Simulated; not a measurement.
# Quasiparticle gap of InS/InS (GaSe type multilayer), part 2 of 2

How far does one-shot GW move the PBE gap of InS/InS (GaSe type multilayer)?

PBE, then G0W0 on it, plane waves, PAW. Known limits of the many-body steps: finite bands, screening cutoff and k mesh; no spin-orbit coupling in G0W0; d shells not analysed; screening cutoff under 40 eV in some runs.

So far. Step 3 (Bands along the symmetry lines): Over mesh and path the gap is 1.384 eV, from k = (0.100, 0.000, 0.000) to k = Γ. The least direct gap found is 1.420 eV, at k = Γ. On the 6×6×1 mesh alone the same run gives 1.420 eV, so that mesh misses an edge of PBE: 1.420 − 1.384 = +0.036 eV.

### Step 4. One-shot GW

G0W0 replaces the xc potential by a self-energy built once from the orbitals of the start. Levels are corrected in the window of bands that the input names, at points of the mesh.

This step: G0W0 on PBE, plane waves, PAW; PAW set soft_1.

Contents of input.yaml:

```yaml
crystal:
  lattice:
    - [3.8785690487, 0.0, 0.0]
    - [-1.9392845244, 3.3589393265, 0.0]
    - [0.0, 0.0, 49.8]
  atoms:
    - { symbol: In, position: [0.3333333333, 0.6666666667, 0.4467354628] }
    - { symbol: In, position: [0.3333333333, 0.6666666667, 0.390549983] }
    - { symbol: S, position: [0.6666666667, 0.3333333333, 0.470502757] }
    - { symbol: S, position: [0.6666666667, 0.3333333333, 0.3666339548] }
    - { symbol: In, position: [0.6666666667, 0.3333333333, 0.609450017] }
    - { symbol: In, position: [0.6666666667, 0.3333333333, 0.5532645372] }
    - { symbol: S, position: [0.3333333333, 0.6666666667, 0.6333660452] }
    - { symbol: S, position: [0.3333333333, 0.6666666667, 0.529497243] }
  periodic: [true, true, false]
kpoints:
  mp_grid: { grid: [6, 6, 1] }
hamiltonian:
  xc: pbe
  pseudopotentials: { kind: paw, paw: { folder: soft_1 } }
scf:
  occupations: { method: fixed }
  convergence: { dr2_threshold: 1.0e-10 }
gw:
  n_empty_bands: 520
  ecut_chi: 50.0
  qp_bands: [v2, c2]
  qp_kpoints: band_edges
  screening: { model: contour_deformation }
```

Launch:

```bash
> dft run input.yaml --threads 8 --pin off --max-ram 17510MiB --backend cpu --events-out ev --progress --plain --runs-dir out
```

Numbers of over 12 decimals in the logs are rounded to 6 here.

Output:

```text
[...]
Crystal: 8 atoms, lattice volume = 648.788 Å³
Basis set: ecut = 420 eV, 12815 PW (Γ)
Bands: 46, of which v1, the nominal top of the filled ones, is band 38 counted from 1 (37 counted from 0)
Symmetry: 12 space group operations
[...]
k-points: 7 of 36
[...]
SCF iter   1: F=—  HF=-26005.718245 eV  |F-HF|=—  |Δ(HF+E_count)|=         —  Δρ=2.18e-2  dr2=6.56e0  ethr=3.10e-3  ⟨swp⟩=7.3  Hψ=1544  notcnv=0  defer=40
[...]
SCF iter  15: F=-26004.095426 eV  HF=-26004.095426 eV  |F-HF|=5.82e-11  |Δ(HF+E_count)|=  2.55e-11  Δρ=4.02e-8  dr2=5.13e-11  ethr=1.00e-12  ⟨swp⟩=22.4  Hψ=1767  notcnv=0
SCF 1 converged in 15 iterations: F = -26004.095426 eV  dr2 = 5.13e-11
[...]
G₀W₀ screening: q 1/7
[... further progress lines ...]
SCF converged after 15 iterations
Free energy (F): -26004.095426 eV
[...]
Internal energy: -26004.095426 eV  (E = F + TS)
E sigma→0 (E₀):  -26004.095426 eV
Fermi energy:    -6.153199 eV
[...]
--- Band table (eV; the first three rows and the last of 7) ---
  k-point 0: bands = [... 34 lower, -7.0531, -7.0531, -6.8132, -6.1532, -4.7334, -4.1850, -3.1716, -3.0871, ... 4 higher]
  k-point 1: bands = [... 34 lower, -7.3568, -7.2942, -6.5514, -6.1543, -3.7967, -3.5717, -2.5450, -2.3974, ... 4 higher]
  k-point 2: bands = [... 34 lower, -7.8168, -7.7297, -6.7239, -6.6327, -3.7974, -3.5593, -3.4835, -3.3467, ... 4 higher]
  k-point 6: bands = [... 34 lower, -7.8589, -7.8589, -7.2214, -7.2214, -3.8141, -3.5633, -2.8782, -2.8782, ... 4 higher]
  ° read free of the cell's end (the report's vacuum.weakly_bound_levels)
--- G₀W₀: contour deformation, 6 samples at zero and on the imaginary axis and 2 off it, 36 q-points, 520 empty bands' worth ---
  eigenvalues of the whole cell's RPA ε∞ on this k-mesh (on a slab, of 1 + 4πα/V) = 1.2693, 2.8986, 2.8986; static W/v taken at q = 0 is 0.477545
  gw.qp_kpoints: band_edges: 6 of 7 stored k-points solved, in 1 pass; an edge of the gap read off the rows below is read off those points alone
    valence top: of the k-points left out ik 5 came nearest to being solved in a further pass, in band 38 (counted from 1, as in the quasiparticle table): it holds the edge there only if its correction is more favourable than any solved in that band by at least 0.731 eV; those differ by 0.188 eV
    conduction bottom: of the k-points left out ik 5 came nearest to being solved in a further pass, in band 39 (counted from 1, as in the quasiparticle table): it holds the edge there only if its correction is more favourable than any solved in that band by at least 0.924 eV; those differ by 0.533 eV
    ik  band        ε_KS         Σx   Σc(E_QP)       V_xc       Z   E_QP_lin       E_QP  E_QP is
     0    37     -6.8132   -15.8944     1.7488   -13.6624  0.7422    -7.3037    -7.2965  root
     0    38     -6.1532   -16.1509     1.5064   -14.3091  0.7516    -6.4906    -6.4886  root
     0    39     -4.7334   -10.1925    -2.8705   -13.6845  0.7814    -4.1066    -4.1119  root
     0    40     -4.1850   -10.5482    -2.9549   -14.2388  0.7717    -3.4352    -3.4492  root
     1    37     -6.5514   -16.1667     1.7487   -13.9583  0.7474    -7.0159    -7.0110  root
     1    38     -6.1543   -16.6382     1.6632   -14.6046  0.7512    -6.5272    -6.5247  root
     1    39     -3.7967   -10.6973    -3.1183   -14.6090  0.7707    -2.9918    -3.0033  root
     1    40     -3.5717   -10.7255    -3.2183   -14.7898  0.7655    -2.7105    -2.7256  root
     2    37     -6.7239   -16.1166     1.7192   -13.9340  0.7498    -7.1919    -7.1872  root
     2    38     -6.6327   -16.1777     1.6711   -14.0542  0.7515    -7.0893    -7.0850  root
     2    39     -3.7974    -7.2075    -3.2630   -10.9437  0.7870    -3.3201    -3.3240  root
     2    40     -3.5593    -9.3680    -3.3208   -13.4495  0.7744    -2.7863    -2.7985  root
     3    37     -7.3841   -15.2764     1.7224   -12.9966  0.7470    -7.9507    -7.9416  root
     3    38     -7.0704   -15.4949     1.6136   -13.3722  0.7542    -7.5850    -7.5794  root
     3    39     -4.1360    -7.8774    -3.0228   -11.3375  0.7835    -3.6956    -3.6987  root
     3    40     -3.8827    -8.9005    -3.2038   -12.7584  0.7818    -3.2212    -3.2287  root
     4    37     -6.5093   -16.2778     1.6868   -14.1502  0.7508    -6.9542    -6.9502  root
     4    38     -6.4549   -16.5414     1.7361   -14.3846  0.7501    -6.8792    -6.8757  root
     4    39     -3.1840   -10.7415    -3.4260   -15.0885  0.7634    -2.2444    -2.2631  root
     4    40     -3.1126   -10.8104    -3.4536   -15.1892  0.7615    -2.1654    -2.1874  root
     6    37     -7.2214   -15.4871     1.5863   -13.3777  0.7577    -7.7504    -7.7445  root
     6    38     -7.2214   -15.4871     1.5863   -13.3777  0.7577    -7.7504    -7.7445  root
     6    39     -3.8141    -7.0169    -3.0807   -10.4854  0.7838    -3.4235    -3.4262  root
     6    40     -3.5633    -7.4112    -3.1211   -10.9632  0.7780    -3.1286    -3.1324  root
```

Wall time 3.1 min (8 threads of Arm Neoverse V2, shared host); peak memory 8.9 GiB; 24 min of CPU time.

Numbers from this step:

```yaml
bands_summed: 558
plane_waves_in_the_screening_matrix: 501
q_points_in_the_mesh: 36
g0w0_gap_over_the_corrected_points: 2.377 eV
k_of_the_valence_top: 0, 0, 0
k_of_the_conduction_bottom: 0, 0, 0
starting_gap_on_the_mesh: 1.420 eV
z_at_the_valence_top: 0.7516
z_at_the_conduction_bottom: 0.7814
least_direct_g0w0_gap_over_the_corrected_points: 2.377 eV
```

Over 6 of 7 irreducible mesh points the G0W0 gap is 2.377 eV, direct, at k = Γ. The PBE gap of this run on the mesh is 1.420 eV. The two states that bound the G0W0 gap lie that far apart at the start, so the correction of the gap is 2.377 − 1.420 = +0.957 eV.

Labels follow the order of the start: v1 is the top filled band, c1 the lowest empty one; levels that stay degenerate share a row, the window can cut a multiplet, doubted levels are not marked in this list, bands outside the window were not corrected, and the list may be a part of the corrected levels. The levels before and after the correction (eV, zero at the valence-band top of each column):

```tsv
	conduction bottom	valence top
Kohn-Sham	1.42	0.00
G0W0	2.38	0.00
```

```tsv
	level	occupation	energy (eV)
Kohn-Sham	Γ v2	2	-0.660
Kohn-Sham	Γ v1	2	0.000
Kohn-Sham	Γ c1	0	1.420
Kohn-Sham	Γ c2	0	1.968
G0W0	Γ v2	2	-0.808
G0W0	Γ v1	2	0.000
G0W0	Γ c1	0	2.377
G0W0	Γ c2	0	3.039
```

The parts of the quasiparticle energy for the two states that bound the G0W0 gap, in eV on the run's own scale (QP = start + Σx + Σc − Vxc, with Σc at the quasiparticle energy):

```tsv
edge	k	band	start	Σx	Σc	Vxc	Z	QP
valence top	Γ	38	−6.153	−16.151	1.506	−14.309	0.752	−6.489
conduction bottom	Γ	39	−4.733	−10.193	−2.870	−13.684	0.781	−4.112
```

### Step 5. Spin-orbit coupling

This run has two-component orbitals with spin-orbit coupling.

This step: DFT, PBE with spin-orbit coupling, plane waves, PAW; PAW set soft_1.

Edit input.yaml of step 4 so:

```diff
@@ -17,13 +17,25 @@
   mp_grid: { grid: [6, 6, 1] }
+  band_path:
+    path:
+      - [0.0, 0.0, 0.0]
+      - [0.5, 0.0, 0.0]
+      - [0.3333333333, 0.3333333333, 0.0]
+      - [0.1, 0.0, 0.0]
+    npoints: 1
 hamiltonian:
   xc: pbe
-  pseudopotentials: { kind: paw, paw: { folder: soft_1 } }
+  pseudopotentials: { kind: paw_fr, paw: { folder: soft_1 } }
 scf:
   occupations: { method: fixed }
-  convergence: { dr2_threshold: 1.0e-10 }
-gw:
-  n_empty_bands: 520
-  ecut_chi: 50.0
-  qp_bands: [v2, c2]
-  qp_kpoints: band_edges
-  screening: { model: contour_deformation }
+  n_extra_bands: 12
+magnetization:
+  noncollinear: true
+  spin_orbit: true
+output:
+  eigenvalues: true
+  forces: true
+  stress: true
+  write_density: true
+  write_potential: true
+  elf: true
+  volumetric_format: npy
```

Output:

```text
[...]
non-collinear run that drives no moment, with spin-orbit: no starting moment large enough to seed its density (crystal.atoms[].spin), no starting occupations that ask for one, no magnetisation constraint and no magnetic field, so the semilocal B_xc is pinned to zero
Crystal: 8 atoms, lattice volume = 648.788 Å³
Basis set: ecut = 420 eV, 12815 PW (Γ), exchange–correlation on 54×54×720 points (8 copies of the dense FFT grid, shifted against one another)
Bands: 88, of which v1, the nominal top of the filled ones, is band 76 counted from 1 (75 counted from 0)
Symmetry: 12 space group operations + 12 with time reversal
[...]
k-points: 7 of 36
Projection manifold: j_resolved (fully-relativistic pseudo-atomic orbitals)
[...]
SCF iter   1: F=—  HF=-26013.382994 eV  |F-HF|=—  |Δ(HF+E_count)|=         —  Δρ=2.18e-2  dr2=6.51e0  dr2_m=0.00e0 (ungated)  ethr=3.10e-3  |M|=0.00e0 ∫|m|=0.00e0 μB  |m|>n=0.0e0 m-floor=0.0e0 τ_xc=0.0e0  β_m=0.30  ⟨swp⟩=7.4  Hψ=1766  notcnv=0  defer=54
[...]
spin=Noncollinear: Resta preconditioning applied to the charge; magnetization (m_x, m_y, m_z) channels mix plain (no charge-response kernel on spin).
SCF iter   2: F=—  HF=-26011.975128 eV  |F-HF|=—  |Δ(HF+E_count)|=    1.41e0  Δρ=1.21e-2  dr2=1.11e0  dr2_m=0.00e0 (ungated)  ethr=3.10e-3  |M|=0.00e0 ∫|m|=0.00e0 μB  |m|>n=0.0e0 m-floor=0.0e0 τ_xc=0.0e0  β_m=0.39  ⟨swp⟩=3.9  Hψ=543  notcnv=0  defer=54
[...]
site 3: m = (+0.0000, +0.0000, +0.0000) μB, |m| = 0.0000 μB  (R = 1.05 Å)
  site 4: m = (+0.0000, +0.0000, +0.0000) μB, |m| = 0.0000 μB  (R = 1.05 Å)
  site 5: m = (+0.0000, +0.0000, +0.0000) μB, |m| = 0.0000 μB  (R = 1.04 Å)
  site 6: m = (+0.0000, +0.0000, +0.0000) μB, |m| = 0.0000 μB  (R = 1.05 Å)
  site 7: m = (+0.0000, +0.0000, +0.0000) μB, |m| = 0.0000 μB  (R = 1.04 Å)
Free energy (F): -26011.791066 eV
[...]
Internal energy: -26011.791066 eV  (E = F + TS)
E sigma→0 (E₀):  -26011.791066 eV
Fermi energy:    -6.148651 eV
[...]
--- Forces (eV/Å), atoms counted from 1 ---
  atom   1  In     0.00000000    -0.00000000    -0.01197688
  atom   2  In    -0.00000000     0.00000000    -0.06373571
  atom   3  S      0.00000000     0.00000000    -0.02223079
  atom   4  S     -0.00000000    -0.00000000    -0.06643521
  atom   5  In     0.00000000    -0.00000000     0.06373571
  atom   6  In     0.00000000     0.00000000     0.01197688
  atom   7  S      0.00000000    -0.00000000     0.06643521
  atom   8  S     -0.00000000    -0.00000000     0.02223079
  max |Σ_I F_I| component: 9.25e-18 eV/Å
--- 2D stress c σ (N/m, compression-positive) ---
        2.491295      -0.000000       0.000000
       -0.000000       2.491295       0.000000
        0.000000       0.000000       0.000000
  P = ½ c Tr σ = 2.4913 N/m
--- Band table (eV; the first three rows and the last of 7) ---
  k-point 0: bands = [... 72 lower, -6.8035, -6.8035, -6.1487, -6.1487, -4.7292, -4.7292, -4.1818, -4.1818, ... 8 higher]
  k-point 1: bands = [... 72 lower, -6.5483, -6.5483, -6.1522, -6.1522, -3.7923, -3.7923, -3.5675, -3.5675, ... 8 higher]
  k-point 2: bands = [... 72 lower, -6.7212, -6.7212, -6.6307, -6.6307, -3.7976, -3.7976, -3.5563, -3.5563, ... 8 higher]
  k-point 6: bands = [... 72 lower, -7.2320, -7.2320, -7.2081, -7.2081, -3.8157, -3.8157, -3.5529, -3.5529, ... 8 higher]
[key lines of the parts left out:]
SCF converged after 11 iterations
Magnetization: |M| = 0.0000 μB,  M = (+0.0000, +0.0000, +0.0000) μB
```

Wall time 29 s (8 threads); peak memory 4.5 GiB.

This step gave:

```yaml
gap: 1.385 eV
valence_top_at: k = (0.100, 0.000, 0.000)
conduction_bottom_at: Γ
least_direct_gap: 1.419 eV
cell_height: 49.80 Å
thickness_between_outer_atoms: 13.28 Å
ionisation_potential_top_face: 6.114 eV
electron_affinity_top_face: 4.729 eV
```

Over mesh and listed points the gap is 1.385 eV, from k = (0.100, 0.000, 0.000) to k = Γ. The least direct gap found is 1.419 eV, at k = Γ. On the 6×6×1 mesh alone the same run gives 1.419 eV, so that mesh misses an edge of PBE+SOC: 1.419 − 1.385 = +0.034 eV. PBE+SOC against PBE: 1.385 − 1.384 = +0.001 eV, with the same mesh, set of files (read in its fully relativistic form for the spin-orbit run) and cutoff, and both edges at the same k points. The spin-orbit run sees mesh and listed points alone, so its gap is an upper bound: the coupling can move an edge off these points, and the change over the zone, its sign included where it is small, is not known.

### Step 6. The runs together

Each gap is the least one over the points named; times are wall times on shared hosts, not benchmarks. A G0W0 time includes the run's own self-consistent start. Runs with listed points see these and the mesh alone, so an edge that moves elsewhere is missed. Rows marked * are further runs, not shown as steps, whose inputs differ from the G0W0 step on the same start in the columns given; solver thresholds can differ too.

```tsv
level	mesh	files, cutoff	bands summed, screening	points	gap (eV)	valence top	conduction bottom	least direct gap (eV)	time
PBE	6×6×1	soft_1 PAW, 420 eV	-	mesh and path	1.384	(0.100, 0.000, 0.000)	Γ	1.420	6.4 s
PBE+SOC	6×6×1	soft_1 PAW, 420 eV	-	mesh and listed points	1.385	(0.100, 0.000, 0.000)	Γ	1.419	29 s
G0W0@PBE*	6×6×1	soft_1 PAW, 420 eV	256, 28 eV	6 of 7 irreducible mesh points	2.386	Γ	Γ	2.386	58 s
G0W0@PBE	6×6×1	soft_1 PAW, 420 eV	558, 50 eV	6 of 7 irreducible mesh points	2.377	Γ	Γ	2.377	3.1 min
```

### Step 7. What came out

```yaml
pbe_gap_over_mesh_and_path: 1.384 eV, from k = (0.100, 0.000, 0.000) to k = Γ
g0w0_pbe_gap_over_6_of_7_irreducible_mesh_points: 2.377 eV, direct, at k = Γ
pbe_soc_gap_over_mesh_and_listed_points: 1.385 eV
gw_settings: 6×6×1 mesh, 520 empty bands, screening to 50 eV, PAW set soft_1 files
known_limits: finite bands, screening cutoff and k mesh; no spin-orbit coupling in G0W0; d shells not analysed; screening cutoff under 40 eV in some runs
```

**Reading.** Over 6 of 7 irreducible mesh points the G0W0 gap is 2.377 eV, direct, at k = Γ. The PBE gap of this run on the mesh is 1.420 eV. The two states that bound the G0W0 gap lie that far apart at the start, so the correction of the gap is 2.377 − 1.420 = +0.957 eV. The valence state moves by −6.489 − (−6.153) = −0.336 eV and the conduction state by −4.112 − (−4.733) = +0.621 eV, on the run's own scale; with 256 bands the edge states move by −0.101 and +0.865 eV, so the split between the edges depends on the bands and cutoff. Over mesh and path, PBE puts the valence top at k = (0.100, 0.000, 0.000), where no G0W0 correction was computed. The G0W0 gap over the whole zone is therefore not known from this run; at its settings it can only be equal to or under the 2.377 eV found, and no correction is carried over from another point. For the start itself the gap is 1.384 eV over mesh and path and 1.420 eV on the mesh of the G0W0 run. From 256 bands and 28 eV to 558 bands and 50 eV the gap moves by 2.377 − 2.386 = −0.009 eV; bands and screening cutoff rise together, so their parts are not told apart. Two runs can't test a law of convergence, so the limit is not known. PBE+SOC against PBE: 1.385 − 1.384 = +0.001 eV, with the same mesh, set of files (read in its fully relativistic form for the spin-orbit run) and cutoff, and both edges at the same k points. The spin-orbit run sees mesh and listed points alone, so its gap is an upper bound: the coupling can move an edge off these points, and the change over the zone, its sign included where it is small, is not known. What spin-orbit coupling does to the G0W0 levels was not computed, so no sum with the G0W0 gap is formed. The G0W0 runs are scalar-relativistic. One-shot GW is known to converge slowly in bands for compounds with shallow d shells. The cell holds In; the filling of the d shell and its place against the gap were not analysed here. No pair of G0W0 runs that differ in the mesh alone is shown (6×6×1 is a supercell whose nearest images lie 23 Å apart), so the error from the mesh is not known here. G0W0 is shown with one set of atomic data (soft_1 PAW), so the error from the files is not known here. A screening cutoff under 40 eV is crude: G0W0@PBE with 256 bands at 28 eV.

[Paths, hosts, dates, memory and timing lines, banners, echoed tables and standing remarks are left out of the program output.]

[Logs are printed without paths, hosts, clocks, repeated set-up lines and the standing remarks that a program may print on its own settings, such as how far it seeks lower states.]

[Runs of the session that timed out or met a known fault of the program may be left out.]

[Cells called generated may have been cut or substituted from an entry of the Crystallography Open Database or the Materials Project.]

[Hosts, paths, dates, database ids (printed as entryN), source tags and the programs' standing remarks are cut or masked in the printed files.]
